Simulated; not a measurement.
**Na2MoS4: complex band structure**

A new crystal, Na2MoS4: structure, gap and complex bands. It is built by putting Na for Cu, Mo for W in the Cu2WS4 structure of space group I-42m, with the volume rescaled by atomic radii. The parent structure comes from the Materials Project.

Program: an electronic-structure code. Level of theory: PBEsol DFT, plane waves, PAW files, in the first sound run; inputs show where later runs differ. Results are calculated unless marked as measured.

Most raw output is cut from this account.

The structure was built from a prototype and need not be the compound's stable phase.

## 1. Starting point

It takes space group I-42m (No. 121, tetragonal). Conventional cell: a = 5.668 Å, b = 5.668 Å, c = 10.986 Å, α = 90.00°, β = 90.00°, γ = 90.00°. Nearest to Na lie 4 S at 2.41 Å. Nearest to Mo lie 4 S at 2.33 Å. Nearest to S lie 1 Mo at 2.33 Å and 2 Na at 2.41 Å. It derives from Cu2WS4. Na for Cu, Mo for W in the Cu2WS4 structure of space group I-42m. Farther neighbours and most contacts between anions are not listed.

## 2. Relaxing the new crystal

The substituted atoms don't fit the parent's cell, so cell and atoms relax together. A small smearing keeps the run stable in case the gap closes on the way.

input.yaml

```yaml
crystal:
  lattice:
    - [-2.83417327, 2.83417327, 5.4931745589]
    - [2.83417327, -2.83417327, 5.4931745589]
    - [2.83417327, 2.83417327, -5.4931745589]
  atoms:
    - { symbol: Na, position: [0.5, 0.0, 0.5] }
    - { symbol: Na, position: [0.0, 0.5, 0.5] }
    - { symbol: Mo, position: [0.0, 0.0, 0.0] }
    - { symbol: S, position: [0.88396454, 0.36036477, 0.0] }
    - { symbol: S, position: [0.36036477, 0.88396454, 0.0] }
    - { symbol: S, position: [0.11603546, 0.11603546, 0.47640023] }
    - { symbol: S, position: [0.63963523, 0.63963523, 0.52359977] }
kpoints:
  mp_grid: { grid: [6, 6, 6] }
scf:
  occupations: { method: gaussian, width: 0.03 }
hamiltonian:
  xc: pbesol
output:
  forces: true
  stress: true
relax:
  f_tol: 0.02
  max_steps: 60
  cell: {}
```

Command:

```
$ dft run input.yaml --threads 2 --pin off --max-ram 4096MiB --backend cpu --events-out ev --progress --plain --runs-dir out
```

It took 55 s on 2 threads of Intel Xeon 6975P-C (Granite Rapids), shared host; peak memory 0.57 GiB; 1.8 min of CPU time.

Relaxation path:

| step | energy less that of the first step (eV) | largest force component (eV/Å) | pressure (GPa) | volume (Å³) |
| --- | --- | --- | --- | --- |
| 1 | 0.0000 | 1.7208 | 2.78 | 176.50 |
| 2 | -1.7991 | 0.5392 | 5.09 | 187.47 |
| 3 | -2.6746 | 0.1766 | 3.31 | 204.52 |
| 4 | -3.1017 | 0.0925 | 1.19 | 220.88 |
| 5 | -3.2641 | 0.2678 | 0.66 | 231.52 |
| 6 | -3.3067 | 0.1555 | -1.11 | 226.76 |
| 7 | -3.3704 | 0.0407 | -0.44 | 214.75 |
| 8 | -3.4329 | 0.1490 | 0.05 | 201.02 |
| 9 | -3.4895 | 0.2073 | 0.49 | 188.22 |
| 10 | -3.5303 | 0.2292 | 0.82 | 177.21 |
| 11 | -3.5481 | 0.0157 | 0.02 | 174.72 |
| 12 | -3.5500 | 0.0054 | 0.00 | 173.66 |
| 13 | -3.5506 | 0.0017 | 0.00 | 172.82 |
| 14* | -3.6268 | 0.0008 | 0.66 | 172.82 |
| 15 | -3.6458 | 0.0031 | 0.17 | 175.18 |
| 16 | -3.6471 | 0.0016 | 0.02 | 175.87 |
| 17* | -3.6472 | 0.0015 | 0.02 | 175.87 |

Relaxation steps marked * repeat the geometry before them on a plane-wave basis chosen anew for their cell, so energy and pressure can jump there.

The run keeps the 8 symmetry operations that it works with, so distortions that break them were not tested.

| cell as run | before | after | change |
| --- | --- | --- | --- |
| a (Å) | 6.800 | 6.118 | -10.0 % |
| b (Å) | 6.800 | 6.118 | -10.0 % |
| c (Å) | 6.800 | 6.118 | -10.0 % |
| α (°) | 130.74 | 111.04 | -15.1 % |
| β (°) | 130.74 | 111.04 | -15.1 % |
| γ (°) | 72.23 | 106.38 | +47.3 % |
| volume (Å³/atom) | 25.21 | 25.12 | -0.4 % |

The atoms that moved most (Å, as changes of fractional coordinates times the final cell):

| atom | dx | dy | dz | length |
| --- | --- | --- | --- | --- |
| S6 | -0.392 | -0.392 | -0.388 | 0.677 |
| S7 | 0.392 | 0.392 | -0.388 | 0.677 |
| S4 | -0.392 | 0.392 | 0.388 | 0.677 |
| S5 | 0.392 | -0.392 | 0.388 | 0.677 |

The relaxed structure:

```cif
data_structure
_symmetry_space_group_name_H-M 'P 1'
_symmetry_Int_Tables_number 1
_cell_length_a 6.1177
_cell_length_b 6.1177
_cell_length_c 6.1177
_cell_angle_alpha 111.039
_cell_angle_beta 111.039
_cell_angle_gamma 106.379
_cell_volume 175.87
loop_
_atom_site_label
_atom_site_type_symbol
_atom_site_fract_x
_atom_site_fract_y
_atom_site_fract_z
_atom_site_occupancy
Na1 Na 0.50000 0.00000 0.50000 1
Na2 Na 0.00000 0.50000 0.50000 1
Mo3 Mo 0.00000 0.00000 0.00000 1
S4 S 0.99351 0.35663 0.00000 1
S5 S 0.35663 0.99351 0.00000 1
S6 S 0.00649 0.00649 0.36312 1
S7 S 0.64337 0.64337 0.63688 1
```

This step gave:

```
free energy  : -11394.0055 eV
Fermi energy : 3.887 eV
pressure     : 0.01720 GPa
```

The largest force component on a free atom ends at 0.0015 eV/Å.

## 3. Band edges

The energy window and the wavevectors of the next steps follow from the band edges, so these are searched first, off the mesh as well.

input.yaml

```yaml
crystal:
  lattice:
    - [-3.4633912431, 3.4633912431, 3.6655443868]
    - [3.4633912431, -3.4633912431, 3.6655443868]
    - [3.4633912431, 3.4633912431, -3.6655443868]
  atoms:
    - { symbol: Na, position: [0.5, 0.0, 0.5] }
    - { symbol: Na, position: [0.0, 0.5, 0.5] }
    - { symbol: Mo, position: [0.0, 0.0, 0.0] }
    - { symbol: S, position: [0.9935068631, 0.3566293422, 0.0] }
    - { symbol: S, position: [0.3566293422, 0.9935068631, 0.0] }
    - { symbol: S, position: [0.0064931369, 0.0064931369, 0.363122479] }
    - { symbol: S, position: [0.6433706578, 0.6433706578, 0.636877521] }
kpoints:
  mp_grid: { grid: [6, 6, 6] }
  band_path: { path: [VBM, CBM], npoints: 30 }
scf:
  occupations: { method: fixed }
hamiltonian:
  xc: pbesol
output:
  eigenvalues: true
  write_potential: true
  write_density: true
  volumetric_format: npy
```

The job ended after 8.8 s (2 threads; peak memory 0.52 GiB; 17 s of CPU time).

Numbers from this step:

```
free energy         : -11394.0056 eV
Fermi energy        : 3.481 eV
gap on the k-mesh   : 0.8109 eV
gap on path         : 0.8109 eV, by band count; negative where bands overlap
direct gap on path  : 0.8109 eV
edge places on path : 0, 0 1/A along the path
```

Levels at VBM (eV): -3.87, -3.55, -3.54, -3.54, -3.45, -3.18, -1.15, -1.15, -0.86, -0.13, 0.00, 0.00, 0.81, 1.16, 3.26, 3.26, 3.38, 6.18, 6.99.

The searched edges give 0.811 eV, as on the mesh.

## 4. Decaying states in the gap

This step: PBEsol DFT, plane waves, PAW files; complex bands by layer matching along the plane's normal.

The same crystal is laid in a cell whose first two vectors span the (001) plane (indices of the standard conventional cell, whose axes can be ordered otherwise than in the bulk input). At fixed energy and wavevector in the plane the solver finds all kz, real and complex. A few wavevectors are listed, (0, 0) and (0.5, 0) in units of the plane's reciprocal vectors; the slowest state needn't be among them.

input.yaml

```yaml
crystal:
  lattice:
    - [6.926782486, 0.0, 0.0]
    - [0.0, 6.926782486, 0.0]
    - [3.463391243, 3.463391243, 3.665544387]
  atoms:
    - { symbol: Na, position: [0.0, 0.5, 0.0] }
    - { symbol: Na, position: [0.5, 0.0, 0.0] }
    - { symbol: Mo, position: [0.0, 0.0, 0.0] }
    - { symbol: S, position: [0.0064931369, 0.6433706578, 0.3501362053] }
    - { symbol: S, position: [0.6433706578, 0.0064931369, 0.3501362053] }
    - { symbol: S, position: [0.3566293422, 0.3566293422, 0.6498637947] }
    - { symbol: S, position: [0.9935068631, 0.9935068631, 0.6498637947] }
kpoints:
  mp_grid: { grid: [6, 6, 6] }
scf:
  occupations: { method: fixed }
hamiltonian:
  xc: pbesol
output:
  eigenvalues: true
  transmission:
    leads: [[0, 0]]
    kpoints: [[0.0, 0.0], [0.5, 0.0]]
    e_range: [-1.0, 1.81]
    de: 0.06
```

Wall time 76 s (2 threads); peak memory 1.4 GiB.

Numbers from this step:

```yaml
level_to_which_the_leads_are_filled: 0.4055 eV from the Fermi level
decay_constant_at_the_filling_level_zone_centre: 0.1521 Å⁻¹
decay_constant_at_the_filling_level_slowest_listed_point: 0.1521 Å⁻¹
```

K parallel (0, 0); values up to 1.5 1/Å, a degenerate pair printed once or twice; energies at which all values exceed this have no row. The Im kz of the slowest decaying states by energy, zero at the highest filled level on the SCF mesh:

| energy (eV) | decay 1 (Å⁻¹) | decay 2 (Å⁻¹) | decay 3 (Å⁻¹) | decay 4 (Å⁻¹) |
| --- | --- | --- | --- | --- |
| -1.00 | 0.216 | 0.485 | 0.769 | 0.853 |
| -0.88 | 0.283 | 0.477 | 0.787 | 0.835 |
| -0.76 | 0.221 | 0.332 | 0.470 | 0.803 |
| -0.64 | 0.316 | 0.371 | 0.466 | 0.803 |
| -0.58 | 0.349 | 0.387 | 0.464 | 0.796 |
| -0.46 | 0.399 | 0.416 | 0.460 | 0.784 |
| -0.34 | 0.433 | 0.441 | 0.458 | 0.774 |
| -0.22 | 0.455 | 0.455 | 0.461 | 0.769 |
| -0.10 | 0.0558 | 0.453 | 0.466 | 0.479 |
| 0.02 | 0.0659 | 0.113 | 0.450 | 0.468 |
| 0.08 | 0.128 | 0.131 | 0.449 | 0.466 |
| 0.20 | 0.146 | 0.204 | 0.446 | 0.456 |
| 0.32 | 0.153 | 0.255 | 0.440 | 0.443 |
| 0.44 | 0.149 | 0.295 | 0.418 | 0.439 |
| 0.56 | 0.135 | 0.329 | 0.389 | 0.434 |
| 0.68 | 0.106 | 0.355 | 0.358 | 0.429 |
| 0.74 | 0.0805 | 0.335 | 0.372 | 0.426 |
| 0.86 | 0.287 | 0.397 | 0.421 | 0.555 |
| 0.98 | 0.225 | 0.414 | 0.420 | 0.558 |
| 1.10 | 0.129 | 0.407 | 0.442 | 0.560 |
| 1.22 | 0.399 | 0.462 | 0.561 | 0.807 |
| 1.34 | 0.391 | 0.482 | 0.560 | 0.797 |
| 1.40 | 0.386 | 0.492 | 0.559 | 0.793 |
| 1.52 | 0.377 | 0.513 | 0.555 | 0.783 |
| 1.64 | 0.367 | 0.542 | 0.773 | 0.793 |
| 1.76 | 0.356 | 0.549 | 0.764 | 0.766 |

K parallel (0, 0). Table of Re kz of states that move upwards by energy, zero at the highest filled level on the SCF mesh:

| energy (eV) | channel 1 (Å⁻¹) | channel 2 (Å⁻¹) | channel 3 (Å⁻¹) | channel 4 (Å⁻¹) |
| --- | --- | --- | --- | --- |
| -1.00 | 0.297 | 0.297 | 0.436 | 0.587 |
| -0.88 | 0.348 | 0.348 | 0.482 | 0.761 |
| -0.76 | 0.397 | 0.397 | 0.527 | - |
| -0.64 | 0.445 | 0.445 | 0.573 | - |
| -0.58 | 0.469 | 0.469 | 0.597 | - |
| -0.46 | 0.519 | 0.519 | 0.645 | - |
| -0.34 | 0.572 | 0.572 | 0.697 | - |
| -0.22 | 0.631 | 0.631 | 0.759 | - |
| -0.10 | 0.707 | 0.707 | - | - |
| 0.02 | - | - | - | - |
| 0.08 | - | - | - | - |
| 0.20 | - | - | - | - |
| 0.32 | - | - | - | - |
| 0.44 | - | - | - | - |
| 0.56 | - | - | - | - |
| 0.68 | - | - | - | - |
| 0.74 | - | - | - | - |
| 0.86 | -0.785 | - | - | - |
| 0.98 | -0.716 | - | - | - |
| 1.10 | -0.662 | - | - | - |
| 1.22 | -0.716 | -0.613 | - | - |
| 1.34 | -0.614 | -0.566 | - | - |
| 1.40 | -0.574 | -0.543 | - | - |
| 1.52 | -0.505 | -0.496 | - | - |
| 1.64 | -0.448 | -0.443 | - | - |
| 1.76 | -0.398 | -0.385 | - | - |

K parallel (0.5, 0); values up to 1.5 1/Å, a degenerate pair printed once or twice; energies at which all values exceed this have no row. Im kz of the slowest decaying states against energy, zero at the highest filled level on the SCF mesh:

| energy (eV) | decay 1 (Å⁻¹) | decay 2 (Å⁻¹) | decay 3 (Å⁻¹) | decay 4 (Å⁻¹) |
| --- | --- | --- | --- | --- |
| -1.00 | 0.232 | 0.532 | 0.845 | 1.28 |
| -0.88 | 0.261 | 0.528 | 0.831 | 1.26 |
| -0.76 | 0.0327 | 0.260 | 0.526 | 0.819 |
| -0.64 | 0.155 | 0.485 | 0.576 | 0.810 |
| -0.58 | 0.181 | 0.236 | 0.485 | 0.585 |
| -0.46 | 0.297 | 0.345 | 0.514 | 0.578 |
| -0.34 | 0.0734 | 0.338 | 0.395 | 0.557 |
| -0.22 | 0.178 | 0.360 | 0.427 | 0.566 |
| -0.10 | 0.229 | 0.373 | 0.449 | 0.573 |
| 0.02 | 0.262 | 0.381 | 0.465 | 0.578 |
| 0.08 | 0.275 | 0.383 | 0.471 | 0.580 |
| 0.20 | 0.294 | 0.386 | 0.481 | 0.583 |
| 0.32 | 0.306 | 0.387 | 0.488 | 0.585 |
| 0.44 | 0.313 | 0.385 | 0.492 | 0.585 |
| 0.56 | 0.316 | 0.381 | 0.494 | 0.585 |
| 0.68 | 0.314 | 0.374 | 0.494 | 0.585 |
| 0.74 | 0.312 | 0.370 | 0.494 | 0.584 |
| 0.86 | 0.303 | 0.359 | 0.491 | 0.582 |
| 0.98 | 0.290 | 0.345 | 0.486 | 0.579 |
| 1.10 | 0.269 | 0.326 | 0.480 | 0.575 |
| 1.22 | 0.239 | 0.301 | 0.472 | 0.571 |
| 1.34 | 0.187 | 0.262 | 0.463 | 0.565 |
| 1.40 | 0.141 | 0.232 | 0.458 | 0.561 |
| 1.52 | 0.447 | 0.552 | 0.947 | 0.970 |
| 1.64 | 0.178 | 0.435 | 0.541 | 0.940 |
| 1.76 | 0.178 | 0.427 | 0.525 | 0.933 |

At the listed wavevectors the last open channel is at -0.04 eV and the next at +0.86 eV on the grid. At +0.38 eV, the grid energy nearest the filling level (the middle of the gap on the SCF mesh), the slowest state at the listed wavevectors decays with κ = 0.152 Å⁻¹, its amplitude falling by e over 6.6 Å. Through 1 nm of this crystal that state's transmission falls by exp(−2 × 0.152 Å⁻¹ × 10 Å) = 0.048.

## 5. Band edges at another level

This step: LDA DFT, plane waves, PAW files.

The edges again with LDA, at the same atoms.

input.yaml

```yaml
crystal:
  lattice:
    - [-3.4633912431, 3.4633912431, 3.6655443868]
    - [3.4633912431, -3.4633912431, 3.6655443868]
    - [3.4633912431, 3.4633912431, -3.6655443868]
  atoms:
    - { symbol: Na, position: [0.5, 0.0, 0.5] }
    - { symbol: Na, position: [0.0, 0.5, 0.5] }
    - { symbol: Mo, position: [0.0, 0.0, 0.0] }
    - { symbol: S, position: [0.9935068631, 0.3566293422, 0.0] }
    - { symbol: S, position: [0.3566293422, 0.9935068631, 0.0] }
    - { symbol: S, position: [0.0064931369, 0.0064931369, 0.363122479] }
    - { symbol: S, position: [0.6433706578, 0.6433706578, 0.636877521] }
kpoints:
  mp_grid: { grid: [6, 6, 6] }
  band_path: { path: [VBM, CBM], npoints: 30 }
scf:
  occupations: { method: fixed }
hamiltonian:
  xc: lda
output:
  eigenvalues: true
```

Wall time 9.8 s (2 threads); peak memory 0.48 GiB.

Numbers from this step:

| Item | Value |
| --- | --- |
| free energy | -11259.2594 eV |
| Fermi energy | 3.329 eV |
| gap on the k-mesh | 0.7528 eV |
| gap on path | 0.7528 eV, by band count; negative where bands overlap |
| direct gap on path | 0.7528 eV |

Levels at VBM (eV): -3.91, -3.57, -3.56, -3.56, -3.48, -3.20, -1.15, -1.15, -0.87, -0.14, 0.00, 0.00, 0.75, 1.09, 3.21, 3.21, 3.34, 6.03, 6.82.

The searched edges give 0.753 eV, as on the mesh.

Between step 3 and this run (LDA) the value for the gap on path moves from 0.811 eV to 0.753 eV.

## 6. Complex bands at another level

This step: LDA DFT, plane waves, PAW files; complex bands by layer matching along the plane's normal.

The complex bands at that level, over its own gap, at (0, 0) and (0.5, 0).

input.yaml

```yaml
crystal:
  lattice:
    - [6.926782486, 0.0, 0.0]
    - [0.0, 6.926782486, 0.0]
    - [3.463391243, 3.463391243, 3.665544387]
  atoms:
    - { symbol: Na, position: [0.0, 0.5, 0.0] }
    - { symbol: Na, position: [0.5, 0.0, 0.0] }
    - { symbol: Mo, position: [0.0, 0.0, 0.0] }
    - { symbol: S, position: [0.0064931369, 0.6433706578, 0.3501362053] }
    - { symbol: S, position: [0.6433706578, 0.0064931369, 0.3501362053] }
    - { symbol: S, position: [0.3566293422, 0.3566293422, 0.6498637947] }
    - { symbol: S, position: [0.9935068631, 0.9935068631, 0.6498637947] }
kpoints:
  mp_grid: { grid: [6, 6, 6] }
scf:
  occupations: { method: fixed }
hamiltonian:
  xc: lda
output:
  eigenvalues: true
  transmission:
    leads: [[0, 0]]
    kpoints: [[0.0, 0.0], [0.5, 0.0]]
    e_range: [-1.0, 1.75]
    de: 0.06
```

Wall time 79 s (2 threads); peak memory 1.3 GiB.

This step gave:

* level to which the leads are filled: 0.3764 eV from the Fermi level
* decay constant at the filling level, zone centre: 0.1423 Å⁻¹
* decay constant at the filling level, slowest listed point: 0.1423 Å⁻¹

K parallel (0, 0); values up to 1.5 1/Å, a degenerate pair printed once or twice; energies at which all values exceed this have no row. Im kz of the slowest decaying states against energy, zero at the highest filled level on the SCF mesh:

| energy (eV) | decay 1 (Å⁻¹) | decay 2 (Å⁻¹) | decay 3 (Å⁻¹) | decay 4 (Å⁻¹) |
| --- | --- | --- | --- | --- |
| -1.00 | 0.219 | 0.475 | 0.762 | 0.851 |
| -0.82 | 0.148 | 0.310 | 0.464 | 0.787 |
| -0.64 | 0.310 | 0.370 | 0.457 | 0.803 |
| -0.40 | 0.407 | 0.427 | 0.451 | 0.780 |
| -0.22 | 0.441 | 0.447 | 0.459 | 0.772 |
| -0.04 | 0.0900 | 0.444 | 0.451 | 0.484 |
| 0.02 | 0.0655 | 0.110 | 0.442 | 0.451 |
| 0.14 | 0.134 | 0.170 | 0.439 | 0.443 |
| 0.32 | 0.144 | 0.253 | 0.419 | 0.434 |
| 0.56 | 0.119 | 0.326 | 0.366 | 0.425 |
| 0.74 | 0.0343 | 0.307 | 0.369 | 0.417 |
| 0.92 | 0.221 | 0.406 | 0.407 | 0.551 |
| 1.10 | 0.396 | 0.438 | 0.555 | 0.798 |
| 1.34 | 0.380 | 0.478 | 0.555 | 0.779 |
| 1.52 | 0.365 | 0.508 | 0.550 | 0.765 |
| 1.70 | 0.350 | 0.541 | 0.750 | 0.767 |

K parallel (0, 0). Re kz of states that move upwards against energy, zero at the highest filled level on the SCF mesh:

| energy (eV) | channel 1 (Å⁻¹) | channel 2 (Å⁻¹) | channel 3 (Å⁻¹) | channel 4 (Å⁻¹) |
| --- | --- | --- | --- | --- |
| -1.00 | 0.304 | 0.304 | 0.444 | 0.595 |
| -0.82 | 0.379 | 0.379 | 0.511 | - |
| -0.64 | 0.449 | 0.449 | 0.579 | - |
| -0.40 | 0.548 | 0.548 | 0.676 | - |
| -0.22 | 0.634 | 0.634 | 0.763 | - |
| -0.04 | 0.764 | 0.764 | - | - |
| 0.02 | - | - | - | - |
| 0.14 | - | - | - | - |
| 0.32 | - | - | - | - |
| 0.56 | - | - | - | - |
| 0.74 | - | - | - | - |
| 0.92 | -0.720 | - | - | - |
| 1.10 | -0.813 | -0.643 | - | - |
| 1.34 | -0.575 | -0.550 | - | - |
| 1.52 | -0.480 | -0.475 | - | - |
| 1.70 | -0.408 | -0.387 | - | - |

K parallel (0.5, 0); values up to 1.5 1/Å, a degenerate pair printed once or twice; energies at which all values exceed this have no row. The Im kz of the slowest decaying states by energy, zero at the highest filled level on the SCF mesh:

| energy (eV) | decay 1 (Å⁻¹) | decay 2 (Å⁻¹) | decay 3 (Å⁻¹) | decay 4 (Å⁻¹) |
| --- | --- | --- | --- | --- |
| -1.00 | 0.232 | 0.525 | 0.832 | 1.26 |
| -0.82 | 0.0466 | 0.260 | 0.521 | 0.812 |
| -0.64 | 0.111 | 0.495 | 0.557 | 0.799 |
| -0.40 | 0.316 | 0.370 | 0.546 | 0.801 |
| -0.22 | 0.179 | 0.352 | 0.422 | 0.560 |
| -0.04 | 0.245 | 0.369 | 0.452 | 0.569 |
| 0.02 | 0.259 | 0.372 | 0.459 | 0.571 |
| 0.14 | 0.281 | 0.376 | 0.471 | 0.574 |
| 0.32 | 0.300 | 0.376 | 0.482 | 0.577 |
| 0.56 | 0.308 | 0.369 | 0.487 | 0.577 |
| 0.74 | 0.303 | 0.356 | 0.486 | 0.575 |
| 0.92 | 0.286 | 0.337 | 0.481 | 0.571 |
| 1.10 | 0.254 | 0.307 | 0.472 | 0.566 |
| 1.34 | 0.150 | 0.228 | 0.454 | 0.554 |
| 1.52 | 0.133 | 0.437 | 0.541 | 0.924 |
| 1.70 | 0.178 | 0.421 | 0.521 | 0.913 |

At the listed wavevectors the last open channel is at -0.04 eV and the next at +0.80 eV on the grid. At +0.38 eV, the grid energy nearest the filling level (the middle of the gap on the SCF mesh), the slowest state at the listed wavevectors decays with κ = 0.142 Å⁻¹, its amplitude falling by e over 7.0 Å; the first such run, plane (001), gave 0.152 Å⁻¹.

## 7. Outcome

```json
{"band gap": "0.811 eV", "least decay constant at mid-gap, normal to (001)": "0.152 Å⁻¹", "least decay constant, LDA": "0.142 Å⁻¹"}
```

What this shows: With PBEsol, the slowest decay at the wavevectors tried is κ = 0.152 Å⁻¹, normal to (001). Through such a film the transmission near mid-gap falls as exp(−2κd), a factor of ten every 7.6 Å. A free electron under a barrier of half the gap would need a mass of 0.22 mₑ to decay at this rate. With LDA the gap goes from 0.811 to 0.753 eV and the decay constant, over the first 2 listed wavevectors, from 0.152 to 0.142 Å⁻¹. The compound is made up by substitution; its stability against other phases and against distortions of the cell's symmetry was not tested. A semilocal functional narrows gaps, so real decay constants are likely larger.

[Logs are printed without paths, hosts, clocks, repeated set-up lines and the standing remarks that a program may print on its own settings, such as how far it seeks lower states.]

[Hosts, paths, dates, database ids (printed as entryN), source tags and the programs' standing remarks are cut or masked in the printed files.]

[New means built here by substitution; the compound itself may be known and measured.]
